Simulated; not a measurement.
# Photoemission of amorphous SiO, part 2 of 8

Aim: make a small model of amorphous SiO and see how disorder spreads its core levels and valence spectrum.

DFT, PBE, plane-wave PAW, scalar-relativistic; PAW set soft_1.

So far: The structure; Relaxing the atoms.

### Step 3. Dynamics at 3400 K

A short run with the thermostat set to 3400 K, starting from rest and too brief to equilibrate, lets the random network rearrange; the cutoff and mesh are cut down, since only a plausible structure is wanted. It starts from the last accepted geometry of the run before, which hadn't met its force target.

Contents of input.yaml:

```yaml
crystal:
  lattice:
    - [8.4942445963, 0.0, 0.0]
    - [0.0, 8.4942445963, 0.0]
    - [0.0, 0.0, 8.4942445963]
  atoms:
    - { symbol: Si, position: [0.99673937, 0.6353821, 0.88504162] }
    - { symbol: Si, position: [0.00404745, 0.71430083, 0.31438723] }
    - { symbol: Si, position: [0.83664144, 0.13538155, 0.87355914] }
    - { symbol: Si, position: [0.51693061, 0.85864798, 0.44211913] }
    - { symbol: Si, position: [0.49136129, 0.63232568, 1.03212215] }
    - { symbol: Si, position: [0.30942575, 0.63061594, 0.72026111] }
    - { symbol: Si, position: [0.59846876, 0.52301025, 0.57824942] }
    - { symbol: Si, position: [0.9393976, 0.37918039, 0.30054338] }
    - { symbol: Si, position: [0.14619899, 0.13895585, 1.07721562] }
    - { symbol: Si, position: [-0.04058313, 0.79516818, 0.60053557] }
    - { symbol: Si, position: [0.35608205, 0.28611655, 0.93988099] }
    - { symbol: Si, position: [0.81821943, 0.59622029, 0.11695896] }
    - { symbol: Si, position: [0.46337422, 0.16545968, 0.64761144] }
    - { symbol: Si, position: [0.73936946, 0.0659403, 0.24045375] }
    - { symbol: Si, position: [0.18294011, 0.83657763, 1.11049392] }
    - { symbol: Si, position: [0.76787381, 0.29666558, 0.5854643] }
    - { symbol: Si, position: [0.79406861, 1.01707314, 0.61709902] }
    - { symbol: Si, position: [0.1974424, 0.90559224, 0.4954882] }
    - { symbol: O, position: [0.02348991, 0.14942777, 0.92667911] }
    - { symbol: O, position: [0.41311054, 0.4873647, 0.62824515] }
    - { symbol: O, position: [0.75290403, 0.07781857, 0.0425667] }
    - { symbol: O, position: [0.6260658, 0.9133987, 0.28323684] }
    - { symbol: O, position: [0.49859525, 0.18252053, 0.84925621] }
    - { symbol: O, position: [0.43739746, 0.68930756, 0.85083622] }
    - { symbol: O, position: [0.58988518, 0.96629746, 0.59884642] }
    - { symbol: O, position: [0.87323621, 0.6717459, 0.73732454] }
    - { symbol: O, position: [1.06682777, 0.24114316, 0.22612782] }
    - { symbol: O, position: [0.35709732, -0.04251961, 0.38029315] }
    - { symbol: O, position: [0.80753808, 0.31421899, 0.78754925] }
    - { symbol: O, position: [0.15401511, 0.53681407, 0.79550311] }
    - { symbol: O, position: [0.35749795, 0.73993996, 0.13429752] }
    - { symbol: O, position: [0.60238623, 0.68039529, 0.46477541] }
    - { symbol: O, position: [0.33024585, 0.76755548, 0.57811886] }
    - { symbol: O, position: [0.09753557, 0.79972173, 0.93311017] }
    - { symbol: O, position: [0.06897565, 0.52572727, 0.3418424] }
    - { symbol: O, position: [0.43413466, 0.44141394, 0.02681027] }
kpoints:
  mp_grid: { grid: [1, 1, 1] }
scf:
  occupations: { method: fermi_dirac, width: 0.1 }
  n_extra_bands: 24
hamiltonian:
  xc: pbe
  pseudopotentials: { kind: paw, paw: { folder: soft_1 } }
output:
  forces: true
basis:
  ecutwfc: 320
md:
  timestep: 1.5
  n_steps: 495
  ensemble: nvt_langevin
  temperature: 3400
  seed: 1
```

On the command line:

```sh
$ dft run input.yaml --threads 8 --pin off --max-ram 23552MiB --backend cpu --events-out ev --progress --plain --runs-dir out
```

Numbers of over 12 decimals in the logs are rounded to 6 here.

The log of the run:

```text
Warning: md: disabling space-group detection — thermal motion breaks the input geometry's symmetry, so no spatial operation reduces the k-mesh or symmetrises the density; time reversal is kept, so that k and −k are solved as one point where they differ and the mesh holds both, and exact exchange and, on two spinor components, a DFT+U term hold to it where the run has them: on two components no moment then forms, and  [...]
[...]
Crystal: 36 atoms, lattice volume = 612.878 Å³
Basis set: ecut = 320 eV, 8025 PW (Γ), exchange–correlation on 100×100×100 points (8 copies of the dense FFT grid, shifted against one another)
Bands: 114, of which v1, the nominal top of the filled ones, is band 90 counted from 1 (89 counted from 0)
Symmetry: 1 space group operations
k-points: 1
[...]
SCF iter   1: F=—  HF=-21677.072341 eV  |F-HF|=—  |Δ(HF+E_count)|=         —  Δρ=6.62e-2  dr2=5.11e1  ethr=3.10e-3  ⟨swp⟩=10.0  Hψ=659  notcnv=0
[...]
SCF iter  15: F=-21664.382897 eV  HF=-21664.382897 eV  |F-HF|=3.12e-9  |Δ(HF+E_count)|=   1.32e-8  Δρ=1.10e-6  dr2=1.17e-8  ethr=2.00e-11  ⟨swp⟩=4.0  Hψ=371  notcnv=0
SCF 1 converged in 15 iterations: F = -21664.382897 eV  dr2 = 1.17e-8
[...]
md step     0: t =     0.00 fs  T =     0.0 K  F+E_penalty+E_count = -21664.38289717 eV  E_kin = 0.000000 eV  (15 SCF iters)
[...]
SCF iter   7: F=-21664.387120 eV  HF=-21664.387121 eV  |F-HF|=1.09e-8  |Δ(HF+E_count)|=   2.63e-8  Δρ=2.70e-6  dr2=3.21e-8  ethr=2.00e-11  ⟨swp⟩=5.0  Hψ=431  notcnv=0
SCF 2 converged in 7 iterations: F = -21664.387120 eV  dr2 = 3.21e-8
md step     1: t =     1.50 fs  T =   100.0 K  F+E_penalty+E_count = -21664.38712050 eV  E_kin = 0.465408 eV  (7 SCF iters)
[...]
SCF iter   8: F=-21664.378099 eV  HF=-21664.378099 eV  |F-HF|=7.14e-9  |Δ(HF+E_count)|=   2.15e-8  Δρ=1.90e-6  dr2=2.44e-8  ethr=2.00e-11  ⟨swp⟩=5.0  Hψ=373  notcnv=0
SCF 3 converged in 8 iterations: F = -21664.378099 eV  dr2 = 2.44e-8
md step     2: t =     3.00 fs  T =   220.5 K  F+E_penalty+E_count = -21664.37809911 eV  E_kin = 1.026143 eV  (8 SCF iters)
[... from here on, the SCF cycles and remarks between the steps are left out ...]
md step     3: t =     4.50 fs  T =   285.8 K  F+E_penalty+E_count = -21664.33339009 eV  E_kin = 1.329791 eV  (9 SCF iters)
md step     4: t =     6.00 fs  T =   350.2 K  F+E_penalty+E_count = -21664.25813993 eV  E_kin = 1.629714 eV  (9 SCF iters)
md step     5: t =     7.50 fs  T =   518.6 K  F+E_penalty+E_count = -21664.14201978 eV  E_kin = 2.413126 eV  (8 SCF iters)
md step     6: t =     9.00 fs  T =   549.3 K  F+E_penalty+E_count = -21663.98067955 eV  E_kin = 2.556049 eV  (8 SCF iters)
md step     7: t =    10.50 fs  T =   582.1 K  F+E_penalty+E_count = -21663.78614895 eV  E_kin = 2.708810 eV  (8 SCF iters)
md step     8: t =    12.00 fs  T =   663.6 K  F+E_penalty+E_count = -21663.57768837 eV  E_kin = 3.087893 eV  (8 SCF iters)
md step     9: t =    13.50 fs  T =   699.9 K  F+E_penalty+E_count = -21663.37546113 eV  E_kin = 3.257046 eV  (8 SCF iters)
md step    10: t =    15.00 fs  T =   710.3 K  F+E_penalty+E_count = -21663.18919813 eV  E_kin = 3.305283 eV  (9 SCF iters)
md step    11: t =    16.50 fs  T =   740.1 K  F+E_penalty+E_count = -21663.01986191 eV  E_kin = 3.443930 eV  (8 SCF iters)
md step    12: t =    18.00 fs  T =   839.5 K  F+E_penalty+E_count = -21662.84717411 eV  E_kin = 3.906615 eV  (8 SCF iters)
md step    13: t =    19.50 fs  T =   855.6 K  F+E_penalty+E_count = -21662.68003021 eV  E_kin = 3.981353 eV  (8 SCF iters)
md step    14: t =    21.00 fs  T =   949.2 K  F+E_penalty+E_count = -21662.53167263 eV  E_kin = 4.416970 eV  (8 SCF iters)
md step    15: t =    22.50 fs  T =  1044.7 K  F+E_penalty+E_count = -21662.37402323 eV  E_kin = 4.861397 eV  (8 SCF iters)
md step    16: t =    24.00 fs  T =  1021.3 K  F+E_penalty+E_count = -21662.19023806 eV  E_kin = 4.752280 eV  (8 SCF iters)
md step    17: t =    25.50 fs  T =  1051.1 K  F+E_penalty+E_count = -21661.98594578 eV  E_kin = 4.891129 eV  (8 SCF iters)
md step    18: t =    27.00 fs  T =  1051.5 K  F+E_penalty+E_count = -21661.75546380 eV  E_kin = 4.892849 eV  (8 SCF iters)
md step    19: t =    28.50 fs  T =  1039.2 K  F+E_penalty+E_count = -21661.51184755 eV  E_kin = 4.835558 eV  (8 SCF iters)
md step    20: t =    30.00 fs  T =   923.5 K  F+E_penalty+E_count = -21661.26929198 eV  E_kin = 4.297282 eV  (10 SCF iters)
md step    21: t =    31.50 fs  T =  1033.9 K  F+E_penalty+E_count = -21661.05035611 eV  E_kin = 4.811094 eV  (9 SCF iters)
md step    22: t =    33.00 fs  T =  1044.9 K  F+E_penalty+E_count = -21660.83365096 eV  E_kin = 4.862140 eV  (8 SCF iters)
md step    23: t =    34.50 fs  T =   908.6 K  F+E_penalty+E_count = -21660.59489800 eV  E_kin = 4.227839 eV  (9 SCF iters)
md step    24: t =    36.00 fs  T =   940.2 K  F+E_penalty+E_count = -21660.37954702 eV  E_kin = 4.374889 eV  (9 SCF iters)
md step    25: t =    37.50 fs  T =  1087.2 K  F+E_penalty+E_count = -21660.22900937 eV  E_kin = 5.059365 eV  (9 SCF iters)
md step    26: t =    39.00 fs  T =  1134.3 K  F+E_penalty+E_count = -21660.18105576 eV  E_kin = 5.278387 eV  (9 SCF iters)
md step    27: t =    40.50 fs  T =  1280.0 K  F+E_penalty+E_count = -21660.22341095 eV  E_kin = 5.956103 eV  (9 SCF iters)
md step    28: t =    42.00 fs  T =  1400.2 K  F+E_penalty+E_count = -21660.27251122 eV  E_kin = 6.515865 eV  (9 SCF iters)
md step    29: t =    43.50 fs  T =  1474.6 K  F+E_penalty+E_count = -21660.25366435 eV  E_kin = 6.861772 eV  (8 SCF iters)
md step    30: t =    45.00 fs  T =  1549.7 K  F+E_penalty+E_count = -21660.13258936 eV  E_kin = 7.211497 eV  (10 SCF iters)
md step    31: t =    46.50 fs  T =  1643.0 K  F+E_penalty+E_count = -21660.00101259 eV  E_kin = 7.645544 eV  (8 SCF iters)
md step    32: t =    48.00 fs  T =  1627.7 K  F+E_penalty+E_count = -21659.94176133 eV  E_kin = 7.574301 eV  (8 SCF iters)
md step    33: t =    49.50 fs  T =  1806.5 K  F+E_penalty+E_count = -21659.94686039 eV  E_kin = 8.406377 eV  (8 SCF iters)
md step    34: t =    51.00 fs  T =  1902.0 K  F+E_penalty+E_count = -21659.97529159 eV  E_kin = 8.850644 eV  (8 SCF iters)
md step    35: t =    52.50 fs  T =  1831.3 K  F+E_penalty+E_count = -21659.95431328 eV  E_kin = 8.521621 eV  (8 SCF iters)
md step    36: t =    54.00 fs  T =  1872.2 K  F+E_penalty+E_count = -21659.85957422 eV  E_kin = 8.711944 eV  (8 SCF iters)
md step    37: t =    55.50 fs  T =  1837.0 K  F+E_penalty+E_count = -21659.70686836 eV  E_kin = 8.548320 eV  (7 SCF iters)
md step    38: t =    57.00 fs  T =  1796.1 K  F+E_penalty+E_count = -21659.50809079 eV  E_kin = 8.357807 eV  (7 SCF iters)
md step    39: t =    58.50 fs  T =  1803.9 K  F+E_penalty+E_count = -21659.27561155 eV  E_kin = 8.393971 eV  (8 SCF iters)
[...]
md step    55: t =    82.50 fs  T =  2167.7 K  F+E_penalty+E_count = -21656.82537591 eV  E_kin = 10.087103 eV  (8 SCF iters)
md step    56: t =    84.00 fs  T =  2061.5 K  F+E_penalty+E_count = -21656.32511332 eV  E_kin = 9.593062 eV  (8 SCF iters)
md step    57: t =    85.50 fs  T =  1834.7 K  F+E_penalty+E_count = -21655.94194923 eV  E_kin = 8.537715 eV  (8 SCF iters)
md step    58: t =    87.00 fs  T =  1830.9 K  F+E_penalty+E_count = -21655.76324889 eV  E_kin = 8.519707 eV  (8 SCF iters)
md step    59: t =    88.50 fs  T =  1881.1 K  F+E_penalty+E_count = -21655.75415305 eV  E_kin = 8.753452 eV  (8 SCF iters)
md step    60: t =    90.00 fs  T =  1933.6 K  F+E_penalty+E_count = -21655.83781775 eV  E_kin = 8.997571 eV  (11 SCF iters)
md step    61: t =    91.50 fs  T =  1947.7 K  F+E_penalty+E_count = -21656.00448604 eV  E_kin = 9.063144 eV  (9 SCF iters)
md step    62: t =    93.00 fs  T =  2008.9 K  F+E_penalty+E_count = -21656.22128032 eV  E_kin = 9.348305 eV  (8 SCF iters)
md step    63: t =    94.50 fs  T =  1973.6 K  F+E_penalty+E_count = -21656.38616679 eV  E_kin = 9.183897 eV  (8 SCF iters)
md step    64: t =    96.00 fs  T =  2087.1 K  F+E_penalty+E_count = -21656.43845787 eV  E_kin = 9.712142 eV  (8 SCF iters)
md step    65: t =    97.50 fs  T =  2111.8 K  F+E_penalty+E_count = -21656.36929532 eV  E_kin = 9.826893 eV  (8 SCF iters)
SCF iter   1: F=—  HF=-21656.215398 eV  |F-HF|=—  |Δ(HF+E_count)|=         —  Δρ=7.06e-4  dr2=1.86e-3  ethr=1.37e-5  ⟨swp⟩=5.0  Hψ=363  notcnv=0  defer=5
[...]
SCF iter   7: F=-21656.214941 eV  HF=-21656.214941 eV  |F-HF|=1.29e-8  |Δ(HF+E_count)|=   5.57e-8  Δρ=2.10e-6  dr2=2.30e-8  ethr=2.00e-11  ⟨swp⟩=5.0  Hψ=381  notcnv=0
SCF 67 converged in 7 iterations: F = -21656.214941 eV  dr2 = 2.30e-8
[...]
md step    66: t =    99.00 fs  T =  1947.6 K  F+E_penalty+E_count = -21656.21494096 eV  E_kin = 9.062769 eV  (7 SCF iters)
SCF iter   1: F=—  HF=-21656.106355 eV  |F-HF|=—  |Δ(HF+E_count)|=         —  Δρ=9.30e-4  dr2=4.47e-3  ethr=1.04e-5  ⟨swp⟩=6.0  Hψ=349  notcnv=0  defer=5
[...]
SCF iter   7: F=—
```

Run time: 6 min. Hardware: 8 threads of Arm Neoverse V2, shared host; peak memory 0.53 GiB.

The trajectory, sampled:

| time (fs) | T (K) | potential (meV/atom) |
| --- | --- | --- |
| 0.0 | 0 | 0.0 |
| 49.5 | 1807 | 123.2 |
| 99.0 | 1948 | 226.9 |
| 148.5 | 2667 | 305.0 |
| 198.0 | 3789 | 288.7 |
| 247.5 | 2449 | 433.3 |
| 297.0 | 3215 | 405.6 |
| 346.5 | 2646 | 460.2 |
| 396.0 | 2458 | 520.8 |
| 445.5 | 3602 | 473.8 |
| 495.0 | 2872 | 400.0 |
| 544.5 | 2568 | 428.6 |
| 594.0 | 2592 | 382.0 |
| 643.5 | 2477 | 479.6 |
| 693.0 | 3390 | 476.6 |
| 742.5 | 3761 | 584.9 |

Mean square displacement at the end: Si 4.0 Å², O 5.9 Å².

Positions (Å) and forces (eV/Å) at 742.5 fs:

```xyz
36
Lattice="8.494 0.000 0.000 0.000 8.494 0.000 0.000 0.000 8.494" Properties=species:S:1:pos:R:3:forces:R:3 pbc="T T T"
Si    8.401    5.633    5.559   -0.647    1.005   -0.295
Si    1.118    5.630    2.237    0.873   -2.316    1.990
Si    5.664    3.209    8.876   -2.544   -2.518   -1.739
Si    3.815    9.508    5.267    1.402    0.326   -2.532
Si    3.798    5.955    8.638    0.182   -1.032   -0.353
Si    3.268    5.219    5.406    0.188   -2.204    0.133
Si    5.579    6.824    5.413   -0.377   -4.093   -0.934
Si    4.685    5.197    3.045    0.899   -1.069    2.181
Si   -0.874   -0.114    9.303   -1.271    0.314    1.013
Si   -1.354    8.275    5.921    2.055    0.704   -0.683
Si    2.187    2.704   10.162   -0.303   -1.133   -3.480
Si    6.193    5.642   -0.688   -0.403    2.523    0.087
Si    0.973    3.323    6.632    1.836   -1.621    1.694
Si    5.411    2.552    2.592   -0.353   -0.560    1.958
Si    0.875    5.929    8.509   -8.578   -2.762    7.110
Si    7.570    2.713    4.364   -1.308   -2.017    0.858
Si    5.800   10.660    6.603    5.407    0.735    2.405
Si    1.750    7.941    4.619   -1.181   -0.339   -1.236
O    -2.341    0.057    9.882   -0.009    1.623    0.753
O     2.474    3.551    5.931   -0.227    3.506   -1.418
O     7.579   -1.849    0.824    2.104    0.896   -2.831
O     4.116   10.209    3.392    0.366   -0.236    2.400
O     2.133    2.822    8.452   -1.789    0.104    1.455
O     3.881    4.387    7.994    1.721    1.339    0.582
O     4.304   10.283    6.640   -4.272   -1.413   -2.121
O     6.283    8.886    7.258    1.940    1.518   -2.120
O     8.892    0.824    0.628   -1.148   -1.432    0.022
O     2.260    0.747    5.561   -0.445   -0.515   -0.226
O     7.673    0.694    4.588   -0.237    0.776    1.735
O    -1.807    4.417    8.790    1.065    0.893    0.839
O     2.096    6.615   -0.202   11.883    5.557   -1.690
O     4.616    8.024    5.032   -3.076    3.649   -0.493
O     2.160    6.489    5.470   -0.077   -1.048    0.569
O     0.306    5.188    7.316   -1.229   -2.825   -4.782
O     2.317    4.172    2.330   -3.449    0.093    1.315
O     3.719    5.638    1.836    1.002    3.573   -2.166
```

From the last frames. The pair distribution g(r) by r; read off at these points:

| r (Å) | Si–Si | Si–O | O–O |
| --- | --- | --- | --- |
| 0.04 | 0 | 0 | 0 |
| 0.26 | 0 | 0 | 0 |
| 0.41 | 0 | 0 | 0 |
| 0.63 | 0 | 0 | 0 |
| 0.85 | 0 | 0 | 0 |
| 1.08 | 0 | 0 | 0 |
| 1.23 | 0 | 0 | 0 |
| 1.45 | 0 | 0.602 | 0 |
| 1.67 | 0 | 3.62 | 0 |
| 1.90 | 0 | 1.27 | 0 |
| 2.04 | 0 | 1.09 | 0 |
| 2.27 | 0.493 | 0.197 | 0.493 |
| 2.49 | 0.327 | 0.490 | 1.47 |
| 2.64 | 0.655 | 0.582 | 2.69 |
| 2.79 | 2.22 | 0.587 | 2.93 |
| 2.86 | 1.36 | 0.835 | 1.67 |
| 2.94 | 1.94 | 0.910 | 2.11 |
| 3.08 | 1.17 | 0.585 | 1.01 |
| 3.31 | 1.76 | 1.13 | 0.926 |
| 3.46 | 1.78 | 1.02 | 0.678 |
| 3.68 | 0.262 | 0.916 | 0.786 |
| 3.90 | 0.732 | 1.78 | 0.865 |
| 4.05 | 0.957 | 1.23 | 0.895 |
| 4.27 | 0.638 | 0.915 | 0.776 |
| 4.50 | 0.851 | 0.989 | 0.901 |
| 4.72 | 0.750 | 0.648 | 1.66 |
| 4.87 | 0.598 | 0.780 | 0.897 |
| 4.94 | 1.70 | 0.601 | 0.974 |
| 5.09 | 1.29 | 0.772 | 1.11 |
| 5.31 | 0.950 | 0.995 | 1.49 |
| 5.54 | 1.52 | 0.859 | 0.958 |
| 5.69 | 0.846 | 1.10 | 1.19 |
| 5.91 | 0.812 | 0.899 | 0.464 |

Beyond half the shortest lattice vector, 4.2 Å, g(r) counts periodic images.

A gap read on the k-mesh alone can miss the band edges.

This step gave:

- free energy: -21643.3277 eV
- energy at zero smearing: -21643.1418 eV
- smearing term TS: 0.3719 eV
- Fermi energy: 4.208 eV
- symmetry operations: 1
- gap on the k-mesh: 0.1381 eV

(Continued in part 3 of 8.)

[Logs are printed without paths, hosts, clocks, repeated set-up lines and the standing remarks that a program may print on its own settings, such as how far it seeks lower states.]

[Hosts, paths, dates, database ids (printed as entryN), source tags and the programs' standing remarks are cut or masked in the printed files.]

[Maps of the electrostatic potential energy from the program leave out the sawtooth potential of an applied field or a dipole correction, so their vacuum need not be flat; work functions include it.]
